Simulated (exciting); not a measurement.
## N K-edge absorption of TiNCl, all-electron BSE

Aim: the N K absorption edge of TiNCl with the electron–hole interaction treated explicitly, and what each term of the kernel does.

Method: X-ray absorption, core-level Bethe-Salpeter equation, exchange and statically screened direct term, Tamm-Dancoff, all-electron LAPW+lo LDA, in exciting sodium.

## Step 1: The structure

The structure is orthorhombic, space group Pmmn (No. 59). Conventional cell: a = 3.258 Å, b = 3.937 Å, c = 7.803 Å, α = 90.00°, β = 90.00°, γ = 90.00°. Nearest to Ti lie 4 N at 2.01 Å and 2 Cl at 2.42 Å. Nearest to Cl lie 2 Ti at 2.42 Å. Nearest to N lie 4 Ti at 2.01 Å. Farther neighbours and most contacts between anions are not listed.

Coordinates:

```xyz
6
Lattice="3.2580 0.0000 0.0000 0.0000 3.9370 0.0000 0.0000 0.0000 7.8030" Properties=species:S:1:pos:R:3 pbc="T T T"
Ti    1.6290    0.0000    7.0227
Ti    0.0000    1.9685    0.7803
Cl    0.0000    0.0000    5.2280
Cl    1.6290    1.9685    2.5750
N     0.0000    0.0000    0.3901
N     1.6290    1.9685    7.4128
```

Differences between curves are given as r.m.s. difference over r.m.s. height.

## Step 2: Ground state

The species files are the program's own, with muffin-tin radii set in the input.

File input.xml:

```
<input>
  <title>TiNCl</title>
  <structure speciespath="." autormt="false" epslat="1.0e-5">
    <crystal>
      <basevect>6.1567277129 0.0000000000 0.0000000000</basevect>
      <basevect>0.0000000000 7.4398517513 0.0000000000</basevect>
      <basevect>0.0000000000 0.0000000000 14.7455329478</basevect>
    </crystal>
    <species speciesfile="Ti.xml" rmt="2.132">
      <atom coord="0.5000000000 0.0000000000 0.9000000000"/>
      <atom coord="0.0000000000 0.5000000000 0.1000000000"/>
    </species>
    <species speciesfile="Cl.xml" rmt="2.241">
      <atom coord="0.0000000000 0.0000000000 0.6700000000"/>
      <atom coord="0.5000000000 0.5000000000 0.3300000000"/>
    </species>
    <species speciesfile="N.xml" rmt="1.545">
      <atom coord="0.0000000000 0.0000000000 0.0500000000"/>
      <atom coord="0.5000000000 0.5000000000 0.9500000000"/>
    </species>
  </structure>
  <groundstate do="fromscratch" xctype="LDA_PW" ngridk="5 4 2" rgkmax="7" gmaxvr="14" nempty="8" swidth="0.001" maxscl="100" epsengy="1e-5"/>
</input>
```

On the command line:

```console
> OMP_NUM_THREADS=1 mpirun -n 4 exciting
```

The program printed:

```text
EXCITING SODIUM started
********************************************************************************
* Ground-state run starting from atomic densities                              *
********************************************************************************
+ Starting initialization                                                      +
 Lattice vectors (cartesian) :
      6.1567277129      0.0000000000      0.0000000000
      0.0000000000      7.4398517513      0.0000000000
      0.0000000000      0.0000000000     14.7455329478
 Reciprocal lattice vectors (cartesian) :
      1.0205397413      0.0000000000      0.0000000000
      0.0000000000      0.8445309822      0.0000000000
      0.0000000000      0.0000000000      0.4261077120
 Unit cell volume                           :     675.4212225343
 Brillouin zone volume                      :       0.3672526198
 Species :    1 (Ti)
     parameters loaded from                 :    Ti.xml
     name                                   :    titanium
     nuclear charge                         :     -22.00000000
     electronic charge                      :      22.00000000
     atomic mass                            :   87256.20311000
     muffin-tin radius                      :       2.13200000
     # of radial points in muffin-tin       :     350
     atomic positions (lattice) :
       1 :   0.00000000  0.00000000  0.00000000
       2 :   0.50000000  0.50000000  0.20000000
 Species :    2 (Cl)
     parameters loaded from                 :    Cl.xml
     name                                   :    chlorine
     nuclear charge                         :     -17.00000000
     electronic charge                      :      17.00000000
     atomic mass                            :   64626.31859000
     muffin-tin radius                      :       2.24100000
     # of radial points in muffin-tin       :     300
     atomic positions (lattice) :
       1 :   0.50000000  0.00000000  0.77000000
       2 :   0.00000000  0.50000000  0.43000000
 Species :    3 (N)
     parameters loaded from                 :    N.xml
     name                                   :    nitrogen
     nuclear charge                         :      -7.00000000
     electronic charge                      :       7.00000000
     atomic mass                            :   25532.72506000
     muffin-tin radius                      :       1.54500000
     # of radial points in muffin-tin       :     250
     atomic positions (lattice) :
       1 :   0.50000000  0.00000000  0.15000000
       2 :   0.00000000  0.50000000  0.05000000
 Total number of atoms per unit cell        :       6
 Spin treatment                             :    spin-unpolarised
 Number of Bravais lattice symmetries       :       8
 Number of crystal symmetries               :       8
 k-point grid                               :       5    4    2
 Total number of k-points                   :      18
 k-point set is reduced with crystal symmetries
 R^MT_min * |G+k|_max (rgkmax)              :       7.00000000
 Species with R^MT_min                      :       3 (N)
 Maximum |G+k| for APW functions            :       4.53074434
 Maximum |G| for potential and density      :      14.00000000
 G-vector grid sizes                        :      30    36    72
 Total number of G-vectors                  :   31299
 Maximum angular momentum used for
     APW functions                          :       8
     computing H and O matrix elements      :       8
     potential and density                  :       8
     inner part of muffin-tin               :       2
 Total nuclear charge                       :     -92.00000000
 Total electronic charge                    :      92.00000000
 Total core charge                          :      44.00000000
 Total valence charge                       :      48.00000000
 Number of empty states                     :       8
 Total number of valence states             :      33
 Maximum Hamiltonian size                   :    1124
 Maximum number of plane-waves              :    1082
 Total number of local-orbitals             :      42
 Exchange-correlation type                  :       3
     Perdew-Wang, Phys. Rev. B 45, 13244 (1992)
 Smearing scheme                            :    Gaussian
 Smearing width                             :       0.00100000
 Using multisecant Broyden potential mixing
+ Ending initialization                                                        +
********************************************************************************
* Groundstate module started                                                   *
********************************************************************************
 Output level for this task is set to normal
+ Self-consistent loop started                                                 +
 Density and potential initialised from atomic data
+ SCF iteration number :    1                                                  +
 Total energy                               :     -2731.55000452
 _______________________________________________________________
 Fermi energy                               :         0.10492360
 Kinetic energy                             :      2751.02228575
 Coulomb energy                             :     -5335.10498240
 Exchange energy                            :      -140.21495690
 Correlation energy                         :        -7.25235097
 DOS at Fermi energy (states/Ha/cell)       :         0.00000000
 Electron charges :
     core                                   :        44.00000000
     core leakage                           :         0.00002925
     valence                                :        48.00000000
     interstitial                           :         8.76848234
     charge in muffin-tin spheres :
                  atom     1    Ti          :        19.16703517
                  atom     2    Ti          :        19.16703517
                  atom     3    Cl          :        15.72012829
                  atom     4    Cl          :        15.72012829
                  atom     5     N          :         6.72859537
                  atom     6     N          :         6.72859537
     total charge in muffin-tins            :        83.23151766
     total charge                           :        92.00000000
 Estimated fundamental gap                  :         0.07077641
        valence-band maximum at    1      0.0000  0.0000  0.0000
     conduction-band minimum at    1      0.0000  0.0000  0.0000
[... further iterations ...]
| Convergence targets achieved. Performing final SCF iteration                 +
 Total energy                               :     -2733.55986308
 _______________________________________________________________
 Fermi energy                               :         0.14426936
 Kinetic energy                             :      2751.75497488
 Coulomb energy                             :     -5337.98179516
 Exchange energy                            :      -140.09180319
 Correlation energy                         :        -7.24123961
 DOS at Fermi energy (states/Ha/cell)       :         0.00000000
 Electron charges :
     core                                   :        44.00000000
     core leakage                           :         0.00002951
     valence                                :        48.00000000
     interstitial                           :         9.15377271
     charge in muffin-tin spheres :
                  atom     1    Ti          :        19.85638916
                  atom     2    Ti          :        19.85638916
                  atom     3    Cl          :        15.76958957
                  atom     4    Cl          :        15.76958957
                  atom     5     N          :         5.79713492
                  atom     6     N          :         5.79713492
     total charge in muffin-tins            :        82.84622729
     total charge                           :        92.00000000
 Estimated fundamental gap                  :         0.01918040
        valence-band maximum at    1      0.0000  0.0000  0.0000
     conduction-band minimum at    1      0.0000  0.0000  0.0000
+ Self-consistent loop stopped                                                 +
 STATE.OUT is written
********************************************************************************
* Groundstate module stopped                                                   *
********************************************************************************
 Total time spent (seconds)                 :       217.47
| EXCITING SODIUM stopped                                                      =
```

Elapsed: 3.6 min, on 4 MPI ranks of Arm Neoverse V1, shared host.

The mesh shows a gap of 0.52 eV. Core levels (Dirac, from the valence top):

| atom | level | energy (eV) |
| --- | --- | --- |
| Ti | 1s1/2 | -4849.8 |
| Ti | 2s1/2 | -530.3 |
| Ti | 2p1/2 | -442.6 |
| Ti | 2p3/2 | -436.9 |
| Cl | 1s1/2 | -2734.6 |
| Cl | 2s1/2 | -244.8 |
| Cl | 2p1/2 | -185.8 |
| Cl | 2p3/2 | -184.1 |
| N | 1s1/2 | -372.3 |

## Step 3: A richer basis for the empty states

Each species file gets more local orbitals, built from u and its energy derivative at 0.15 Ha and u at 0.9 Ha.

input.xml is that of step 2.

File SPECIES.xml, added lines:

```
<lo l="L">  <!-- L = 0, 1, 2 -->
  <wf matchingOrder="0" trialEnergy="0.1500" searchE="false"/>
  <wf matchingOrder="1" trialEnergy="0.1500" searchE="false"/>
  <wf matchingOrder="0" trialEnergy="0.9000" searchE="false"/>
</lo>
```

On the command line:

```console
> OMP_NUM_THREADS=1 mpirun -n 4 exciting
```

The program printed:

```text
EXCITING SODIUM started
********************************************************************************
* Ground-state run starting from atomic densities                              *
********************************************************************************
+ Starting initialization                                                      +
[... lattice and species ...]
 Spin treatment                             :    spin-unpolarised
 Number of Bravais lattice symmetries       :       8
[...]
valence-band maximum at    1      0.0000  0.0000  0.0000
     conduction-band minimum at    1      0.0000  0.0000  0.0000
+ Self-consistent loop stopped                                                 +
 STATE.OUT is written
********************************************************************************
* Groundstate module stopped                                                   *
********************************************************************************
 Total time spent (seconds)                 :       233.00
| EXCITING SODIUM stopped                                                      =
[key lines of the parts left out:]
Total energy                               :     -2733.56786186
Fermi energy                               :         0.14568320
```

Elapsed: 3.9 min, on 4 MPI ranks.

Against the first ground state the total energy moves by -36 meV an atom and the gap by 0.00 eV.

(Part 1 of 3 ends here.)

[Banner, clock and machine lines of the logs are left out without a mark of their own.]

[Logs are printed without paths, hosts, clocks, repeated set-up lines and the standing remarks that a program may print on its own settings, such as how far it seeks lower states.]

[Hosts, paths, dates, database ids (printed as entryN), source tags and the programs' standing remarks are cut or masked in the printed files.]
